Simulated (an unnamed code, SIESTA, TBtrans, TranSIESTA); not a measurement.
# Green-function transport: Cu(111) with the stacking steps - + -, part 3 of 4

Which level of theory is enough for the transmission of Cu(111) with the stacking steps - + -? The current runs along the third cell vector; the first and last atoms are layers of the leads.

SIESTA 5.4.2, TranSIESTA 5.4.2, TBtrans 5.4.2 and the unnamed code; PBE, numerical atomic orbitals (DZP), PseudoDojo norm-conserving files converted to PSML; other levels are named step by step (the session's first sound run).

So far, transmission at the Fermi level: step 4 (T(E) at 0 V, case PBE, DZP) 0.776; step 5 (unnamed code, PBE, case plane waves) 0.776. Also open channels of the lead: step 4 0.802.

In doubt: a PseudoDojo file used here is known to give poor structures and forces, which bears on pressures, cells, forces and phonons.

## Step 6: Self-consistent junction, 0 V, case basis TZP

This step: PBE, numerical atomic orbitals (TZP), PseudoDojo norm-conserving files converted to PSML; open system by non-equilibrium Green functions (TranSIESTA 5.4.2).

Changed here: basis TZP. A smaller basis is cheaper as a rule and a larger one more complete; the conductance shows what that is worth. The electrode was run again at this level first.

The input, DEV.fdf:

```
SystemLabel DEV
NumberOfAtoms 16
NumberOfSpecies 1
%block ChemicalSpeciesLabel
  1 29 Cu
%endblock ChemicalSpeciesLabel
LatticeConstant 1.0 Ang
%block LatticeVectors
  2.573869 0.000000 0.000000
  1.286934 2.229036 0.000000
  0.000000 0.000000 33.624880
%endblock LatticeVectors
AtomicCoordinatesFormat Ang
%block AtomicCoordinatesAndAtomicSpecies
  0.000000 0.000000 1.050777 1
  1.286934 0.743012 3.152332 1
  2.573869 1.486024 5.253887 1
  0.000000 0.000000 7.355442 1
  1.286934 0.743012 9.456997 1
  2.573869 1.486024 11.558552 1
  1.286934 0.743012 13.660107 1
  2.573869 1.486024 15.761662 1
  1.286934 0.743012 17.863217 1
  2.573869 1.486024 19.964772 1
  0.000000 0.000000 22.066327 1
  1.286934 0.743012 24.167882 1
  2.573869 1.486024 26.269437 1
  0.000000 0.000000 28.370992 1
  1.286934 0.743012 30.472547 1
  2.573869 1.486024 32.574102 1
%endblock AtomicCoordinatesAndAtomicSpecies
XC.Functional GGA
XC.Authors PBE
PAO.BasisSize TZP
PAO.EnergyShift 0.01 Ry
PAO.SplitNorm 0.15
Mesh.Cutoff 300 Ry
ElectronicTemperature 300 K
Spin non-polarized
MaxSCFIterations 200
SCF.MustConverge true
SCF.DM.Tolerance 0.002
SCF.H.Tolerance 0.03 eV
TS.SCF.DM.Tolerance 0.0001
TS.SCF.H.Tolerance 2.205e-04 Ry
SCF.Mixer.Method Pulay
SCF.Mixer.Weight 0.05
SCF.Mixer.History 10
WriteMullikenPop 1
%block kgrid.MonkhorstPack
  10 0 0 0.0
  0 10 0 0.0
  0 0 2 0.0
%endblock kgrid.MonkhorstPack
%block TS.Elecs
  Left
  Right
%endblock TS.Elecs
%block TS.Elec.Left
  HS ELEC.TSHS
  DM-init bulk
  chemical-potential Left
  semi-inf-direction -A3
  electrode-position 1
  bulk true
  Eta 0.0001 eV
  Out-of-core true
  tbt.Out-of-core false
%endblock TS.Elec.Left
%block TS.Elec.Right
  HS ELEC.TSHS
  DM-init bulk
  chemical-potential Right
  semi-inf-direction +A3
  electrode-position end -1
  bulk true
  Eta 0.0001 eV
  Out-of-core true
  tbt.Out-of-core false
%endblock TS.Elec.Right
%block TS.ChemPots
  Left
  Right
%endblock TS.ChemPots
%block TS.ChemPot.Left
  mu V/2
  contour.eq
    begin
      C-Left
      T-Left
    end
%endblock TS.ChemPot.Left
%block TS.Contour.C-Left
  part circle
  from -130.0 eV + V/2 to -10 kT + V/2
  points 40
  method g-legendre
%endblock TS.Contour.C-Left
%block TS.Contour.T-Left
  part tail
  from prev to inf
  points 10
  method g-fermi
%endblock TS.Contour.T-Left
%block TS.ChemPot.Right
  mu -V/2
  contour.eq
    begin
      C-Right
      T-Right
    end
%endblock TS.ChemPot.Right
%block TS.Contour.C-Right
  part circle
  from -130.0 eV - V/2 to -10 kT - V/2
  points 40
  method g-legendre
%endblock TS.Contour.C-Right
%block TS.Contour.T-Right
  part tail
  from prev to inf
  points 10
  method g-fermi
%endblock TS.Contour.T-Right
TS.Elecs.Neglect.Principal true
TS.Contours.Eq.Pole 2.5 eV
%block TS.Contours.nEq
  neq
%endblock TS.Contours.nEq
%block TS.Contour.nEq.neq
  part line
  from -|V|/2 - 5 kT to |V|/2 + 5 kT
  delta 0.02 eV
  method mid-rule
%endblock TS.Contour.nEq.neq
Diag.ParallelOverK true
SaveElectrostaticPotential true
DM.UseSaveDM true
SolutionMethod transiesta
TS.Voltage 0 eV
TS.SCF.dQ.Converge false
TS.Contours.nEq.Eta 0.005 eV
```

Started as:

```bash
> OMP_NUM_THREADS=1 mpirun -n 4 siesta DEV.fdf > tzp.scf0.out
```

What it wrote:

```text
[...]
initatomlists: Number of atoms, orbitals, and projectors:     16   400   288
siesta: k-grid: Number of k-points = 116
ts: Voltage                                         =    0.0000 Volts
Attempting to read DM, EDM from TSDE file... Failed...
Attempting to read DM from file... Failed...
InitMesh: MESH = 24 x 24 x 360 = 207360
[...]
iscf     Eharris(eV)        E_KS(eV)     FreeEng(eV)     dDmax    Ef(eV) dHmax(eV)
[...]
ts-scf:   13   -91273.907426   -91273.980312   -91273.980312  0.000930 -2.631494  0.011772
[...]
ts-scf:   15   -91273.974328   -91273.974254   -91273.974254  0.000115 -2.631494  0.006437
ts-q:   189.784    56.785     0.214    56.785     0.215 -0.220E-02
ts-scf:   16   -91273.968042   -91273.971278   -91273.971278  0.000042 -2.631494  0.001171
[...]
SCF Convergence by DM+H criterion
max |DM_out - DM_in|         :     0.0000418254
max |H_out - H_in|      (eV) :     0.0011714025
     Q(TS) - Q(dev)          :    -0.0021987584
SCF cycle converged after 16 iterations
Total charge                  [Q]  :    303.99780
Excess charge                [dQ]  : -2.19876E-03
siesta:         Total =  -82535.145355
siesta:         Fermi =      -2.631494
Job completed
```

The open region is not held to a fixed charge; it ends 0.0022 electron under neutrality, which is small.

## Step 7: Transmission at zero bias, case basis TZP

This step: PBE, numerical atomic orbitals (TZP), PseudoDojo norm-conserving files converted to PSML; open system by non-equilibrium Green functions (TBtrans 5.4.2).

The input, TBT.fdf:

```
TS.Voltage 0 eV
%block TBT.k
  20 0 0 0.0
  0 20 0 0.0
  0 0 1 0.0
%endblock TBT.k
%block TBT.Contour.line
  from -1.02 eV to 1.02 eV
  delta 0.04 eV
  method mid-rule
%endblock TBT.Contour.line
TBT.T.Bulk true
TBT.DOS.Gf true
TBT.T.Eig 0
TBT.Elecs.Eta 0.0001 eV
%include DEV.fdf
```

Started as:

```bash
> OMP_NUM_THREADS=1 mpirun -n 4 tbtrans TBT.fdf > tzp.tbt0.out
```

What it wrote:

```text
[set-up: chosen lines alone; mixer, timer, moment and ruler lines and repeats of a warning are left out throughout]
                           *  WELCOME TO TBtrans  *
reinit: Reading from file TBT.fdf
reinit: System Label: DEV
tbt: Number of transport k-points = 202
tbt: Electronic temperature (reference)             =  300.0000 K
tbt: No applied bias
tbt:           >> Electrodes <<
tbt: >> Left
tbt:   Chemical shift                               =    0.000000 eV
tbt:   Electronic temperature                       =  300.000000 K
[...]
tbt:   Electronic temperature                       =  300.000000 K
tbt:   Electrode self-energy imaginary Eta          =  0.1000E-03 eV
ts:              >> TBtrans contour <<
 Left principal cell is perfect!
 Right principal cell is perfect!
Region (10): [A]-device
  [ 4 -- 13 ]
  [ 1 -- 3 ]
  [ 4 -- 6 ]
  [ 14 -- 16 ]
  [ 11 -- 13 ]
Region (5): [TRI] device region
tbt: Estimated file size of DEV.TBT.nc: 15.849 MB
[...]
Currents (ensure entire Fermi function window):
Left -> Right, V [V] / I [A]:  0.00000     V /  0.00000     A
Left -> Right, V [V] / P [W]:  0.00000     V /  0.00000     W
```

One spin. Transmission against energy, zero at the Fermi level:

energy (eV), transmission and a bar from the least value:
```
   -1.000      0.552 
   -0.920      0.552 
   -0.880      0.586 ###
   -0.800      0.655 ##########
   -0.720      0.657 ##########
   -0.640      0.659 ##########
   -0.600      0.659 ##########
   -0.520      0.658 ##########
   -0.440      0.658 ##########
   -0.360      0.660 ###########
   -0.320      0.661 ###########
   -0.240      0.719 ################
   -0.160      0.747 ###################
   -0.120      0.762 ####################
   -0.040      0.764 #####################
    0.000      0.778 ######################
    0.040      0.780 ######################
    0.120      0.774 ######################
    0.160      0.760 ####################
    0.240      0.762 #####################
    0.320      0.765 #####################
    0.360      0.766 #####################
    0.440      0.771 #####################
    0.520      0.787 #######################
    0.600      0.849 #############################
    0.640      0.860 ##############################
    0.720      0.844 ############################
    0.800      0.844 #############################
    0.880      0.844 ############################
    0.920      0.843 ############################
    1.000      0.830 ###########################
```

The conductance is 0.773 G0, within 0.5 % of that of the case PBE, DZP. Per area that is a resistance of 9.6e-4 Ω µm², or 0.0346 fΩ m² once the contact resistance of the lead's 0.8021 channels (thermal mean) is taken off.

## Step 8: Self-consistent junction, 0 V, case basis SZ

This step: PBE, numerical atomic orbitals (SZ), PseudoDojo norm-conserving files converted to PSML; open system by non-equilibrium Green functions (TranSIESTA 5.4.2).

Changed here: basis SZ. A smaller basis is cheaper as a rule and a larger one more complete; the conductance shows what that is worth. The electrode was run again at this level first.

DEV.fdf: that of step 6 with these lines changed.

```diff
@@ -33,3 +33,3 @@
 XC.Authors PBE
-PAO.BasisSize TZP
+PAO.BasisSize SZ
 PAO.EnergyShift 0.01 Ry
```

Started as:

```bash
> OMP_NUM_THREADS=1 mpirun -n 4 siesta DEV.fdf > sz.scf0.out
```

What it wrote:

```text
[...]
initatomlists: Number of atoms, orbitals, and projectors:     16   160   288
siesta: k-grid: Number of k-points = 116
ts: Voltage                                         =    0.0000 Volts
Attempting to read DM, EDM from TSDE file... Failed...
Attempting to read DM from file... Failed...
InitMesh: MESH = 24 x 24 x 360 = 207360
[...]
iscf     Eharris(eV)        E_KS(eV)     FreeEng(eV)     dDmax    Ef(eV) dHmax(eV)
[...]
ts-scf:    8   -91477.345344   -91477.342160   -91477.342160  0.000134  4.376844  0.148357
[...]
ts-scf:   10   -91477.346332   -91477.330001   -91477.330001  0.000680  4.376844  0.002025
ts-q:   189.984    56.989     0.013    56.989     0.013 -0.283E-02
ts-scf:   11   -91477.329913   -91477.329958   -91477.329958  0.000006  4.376844  0.001717
[...]
SCF Convergence by DM+H criterion
max |DM_out - DM_in|         :     0.0000064760
max |H_out - H_in|      (eV) :     0.0017170961
     Q(TS) - Q(dev)          :    -0.0028267264
SCF cycle converged after 11 iterations
Total charge                  [Q]  :    303.99717
Excess charge                [dQ]  : -2.82673E-03
siesta:         Total =  -82447.459330
siesta:         Fermi =       4.376844
Job completed
```

The open region is not held to a fixed charge; it ends 0.0028 electron under neutrality, which is small.

## Step 9: T(E) at 0 V, case basis SZ

This step: PBE, numerical atomic orbitals (SZ), PseudoDojo norm-conserving files converted to PSML; open system by non-equilibrium Green functions (TBtrans 5.4.2).

TBT.fdf is that of step 7.

Started as:

```bash
> OMP_NUM_THREADS=1 mpirun -n 4 tbtrans TBT.fdf > sz.tbt0.out
```

What it wrote:

```text
[set-up: chosen lines alone; mixer, timer, moment and ruler lines and repeats of a warning are left out throughout]
                           *  WELCOME TO TBtrans  *
reinit: Reading from file TBT.fdf
reinit: System Label: DEV
tbt: Number of transport k-points = 202
tbt: Electronic temperature (reference)             =  300.0000 K
tbt: No applied bias
tbt:           >> Electrodes <<
tbt: >> Left
tbt:   Chemical shift                               =    0.000000 eV
tbt:   Electronic temperature                       =  300.000000 K
[...]
tbt:   Electronic temperature                       =  300.000000 K
tbt:   Electrode self-energy imaginary Eta          =  0.1000E-03 eV
ts:              >> TBtrans contour <<
 Left principal cell is perfect!
 Right principal cell is perfect!
Region (10): [A]-device
  [ 4 -- 13 ]
  [ 1 -- 3 ]
  [ 4 -- 6 ]
  [ 14 -- 16 ]
  [ 11 -- 13 ]
Region (5): [TRI] device region
tbt: Estimated file size of DEV.TBT.nc: 6.416 MB
[...]
Currents (ensure entire Fermi function window):
Left -> Right, V [V] / I [A]:  0.00000     V /  0.00000     A
Left -> Right, V [V] / P [W]:  0.00000     V /  0.00000     W
```

One spin. The transmission by energy, zero at the Fermi level:

| energy (eV) | transmission |
| --- | --- |
| -1.000 | 0.737 |
| -0.960 | 0.744 |
| -0.880 | 0.752 |
| -0.840 | 0.752 |
| -0.800 | 0.752 |
| -0.720 | 0.752 |
| -0.680 | 0.752 |
| -0.640 | 0.782 |
| -0.560 | 0.782 |
| -0.520 | 0.782 |
| -0.440 | 0.782 |
| -0.400 | 0.782 |
| -0.360 | 0.782 |
| -0.280 | 0.782 |
| -0.240 | 0.782 |
| -0.200 | 0.782 |
| -0.120 | 0.782 |
| -0.080 | 0.786 |
| -0.040 | 0.808 |
| 0.000 | 0.811 |
| 0.040 | 0.812 |
| 0.080 | 0.812 |
| 0.120 | 0.812 |
| 0.200 | 0.812 |
| 0.240 | 0.824 |
| 0.280 | 0.860 |
| 0.360 | 0.871 |
| 0.400 | 0.871 |
| 0.440 | 0.872 |
| 0.520 | 0.872 |
| 0.560 | 0.872 |
| 0.640 | 0.872 |
| 0.680 | 0.872 |
| 0.720 | 0.872 |
| 0.800 | 0.872 |
| 0.840 | 0.872 |
| 0.880 | 0.879 |
| 0.960 | 0.896 |
| 1.000 | 0.898 |

The conductance is 0.808 G0, 4.4 % over that of the case PBE, DZP. Per area that is a resistance of 9.2e-4 Ω µm².

## Step 10: Self-consistent junction, 0 V, case basis DZ

This step: PBE, numerical atomic orbitals (DZ), PseudoDojo norm-conserving files converted to PSML; open system by non-equilibrium Green functions (TranSIESTA 5.4.2).

Changed here: basis DZ. A smaller basis is cheaper as a rule and a larger one more complete; the conductance shows what that is worth. The electrode was run again at this level first.

DEV.fdf: that of step 8 with these lines changed.

```diff
@@ -33,3 +33,3 @@
 XC.Authors PBE
-PAO.BasisSize SZ
+PAO.BasisSize DZ
 PAO.EnergyShift 0.01 Ry
```

Started as:

```bash
> OMP_NUM_THREADS=1 mpirun -n 4 siesta DEV.fdf > dz.scf0.out
```

What it wrote:

```text
[...]
initatomlists: Number of atoms, orbitals, and projectors:     16   256   288
siesta: k-grid: Number of k-points = 116
ts: Voltage                                         =    0.0000 Volts
Attempting to read DM, EDM from TSDE file... Failed...
Attempting to read DM from file... Failed...
InitMesh: MESH = 24 x 24 x 360 = 207360
[...]
iscf     Eharris(eV)        E_KS(eV)     FreeEng(eV)     dDmax    Ef(eV) dHmax(eV)
[...]
ts-scf:   11   -91325.192276   -91325.188765   -91325.188765  0.001919 -1.091503  0.120617
[...]
ts-scf:   13   -91325.192071   -91325.188678   -91325.188678  0.001916 -1.091503  0.000541
ts-q:   190.469    57.464    -0.466    57.464    -0.466  0.830E-03
ts-scf:   14   -91325.188626   -91325.188654   -91325.188654  0.000016 -1.091503  0.000584
[...]
SCF Convergence by DM+H criterion
max |DM_out - DM_in|         :     0.0000163563
max |H_out - H_in|      (eV) :     0.0005840896
     Q(TS) - Q(dev)          :     0.0008300234
SCF cycle converged after 14 iterations
Total charge                  [Q]  :    304.00083
Excess charge                [dQ]  :  8.30023E-04
siesta:         Total =  -82509.027875
siesta:         Fermi =      -1.091503
Job completed
```

The open region is not held to a fixed charge; it ends 8.3e-4 electron over neutrality, which is small.

## Step 11: T(E) at 0 V, case basis DZ

This step: PBE, numerical atomic orbitals (DZ), PseudoDojo norm-conserving files converted to PSML; open system by non-equilibrium Green functions (TBtrans 5.4.2).

TBT.fdf is that of step 9.

Started as:

```bash
> OMP_NUM_THREADS=1 mpirun -n 4 tbtrans TBT.fdf > dz.tbt0.out
```

What it wrote:

```text
[set-up: chosen lines alone; mixer, timer, moment and ruler lines and repeats of a warning are left out throughout]
                           *  WELCOME TO TBtrans  *
reinit: Reading from file TBT.fdf
reinit: System Label: DEV
tbt: Number of transport k-points = 202
tbt: Electronic temperature (reference)             =  300.0000 K
tbt: No applied bias
tbt:           >> Electrodes <<
tbt: >> Left
tbt:   Chemical shift                               =    0.000000 eV
tbt:   Electronic temperature                       =  300.000000 K
[...]
tbt:   Electronic temperature                       =  300.000000 K
tbt:   Electrode self-energy imaginary Eta          =  0.1000E-03 eV
ts:              >> TBtrans contour <<
 Left principal cell is perfect!
 Right principal cell is perfect!
Region (10): [A]-device
  [ 4 -- 13 ]
  [ 1 -- 3 ]
  [ 4 -- 6 ]
  [ 14 -- 16 ]
  [ 11 -- 13 ]
Region (5): [TRI] device region
tbt: Estimated file size of DEV.TBT.nc: 10.189 MB
[...]
Currents (ensure entire Fermi function window):
Left -> Right, V [V] / I [A]:  0.00000     V /  0.00000     A
Left -> Right, V [V] / P [W]:  0.00000     V /  0.00000     W
```

One spin. Transmission against energy, zero at the Fermi level:

```
energy (eV)  transmission
     -1.000         0.637
     -0.920         0.662
     -0.800         0.661
     -0.720         0.662
     -0.600         0.676
     -0.520         0.683
     -0.440         0.736
     -0.320         0.752
     -0.240         0.776
     -0.160         0.779
     -0.040         0.781
      0.000         0.781
      0.040         0.781
      0.160         0.782
      0.240         0.793
      0.320         0.805
      0.440         0.832
      0.520         0.854
      0.600         0.868
      0.720         0.897
      0.800         0.899
      0.920         0.899
      1.000         0.899
```

The conductance is 0.781 G0, 0.93 % over that of the case PBE, DZP. Per area that is a resistance of 9.5e-4 Ω µm².

## Step 12: The junction at zero bias, case basis SZP

This step: PBE, numerical atomic orbitals (SZP), PseudoDojo norm-conserving files converted to PSML; open system by non-equilibrium Green functions (TranSIESTA 5.4.2).

Changed here: basis SZP. A smaller basis is cheaper as a rule and a larger one more complete; the conductance shows what that is worth. The electrode was run again at this level first.

DEV.fdf: that of step 10 with these lines changed.

```diff
@@ -33,3 +33,3 @@
 XC.Authors PBE
-PAO.BasisSize DZ
+PAO.BasisSize SZP
 PAO.EnergyShift 0.01 Ry
```

Started as:

```bash
> OMP_NUM_THREADS=1 mpirun -n 4 siesta DEV.fdf > szp.scf0.out
```

What it wrote:

```text
[...]
initatomlists: Number of atoms, orbitals, and projectors:     16   208   288
siesta: k-grid: Number of k-points = 116
ts: Voltage                                         =    0.0000 Volts
Attempting to read DM, EDM from TSDE file... Failed...
Attempting to read DM from file... Failed...
InitMesh: MESH = 24 x 24 x 360 = 207360
[...]
iscf     Eharris(eV)        E_KS(eV)     FreeEng(eV)     dDmax    Ef(eV) dHmax(eV)
[...]
ts-scf:    9   -91243.636082   -91243.623354   -91243.623354  0.000105 -2.787148  0.023383
[...]
ts-scf:   11   -91243.655270   -91243.639718   -91243.639718  0.000124 -2.787148  0.028386
ts-q:   189.619    56.621     0.380    56.621     0.379 -0.133E-02
ts-scf:   12   -91243.624435   -91243.632708   -91243.632708  0.000078 -2.787148  0.002494
[...]
SCF Convergence by DM+H criterion
max |DM_out - DM_in|         :     0.0000779557
max |H_out - H_in|      (eV) :     0.0024940370
     Q(TS) - Q(dev)          :    -0.0013281880
SCF cycle converged after 12 iterations
Total charge                  [Q]  :    303.99867
Excess charge                [dQ]  : -1.32819E-03
siesta:         Total =  -82528.262018
siesta:         Fermi =      -2.787148
Job completed
```

The open region is not held to a fixed charge; it ends 0.0013 electron under neutrality, which is small.

(Part 3 of 4 ends here.)

[Logs are printed without paths, hosts, clocks, repeated set-up lines and the standing remarks that a program may print on its own settings, such as how far it seeks lower states.]

[Hosts, paths, dates, database ids (printed as entryN), source tags and the programs' standing remarks are cut or masked in the printed files.]

[The hand estimate by Mott's formula is printed only where it lies within 25 % of the full integral.]
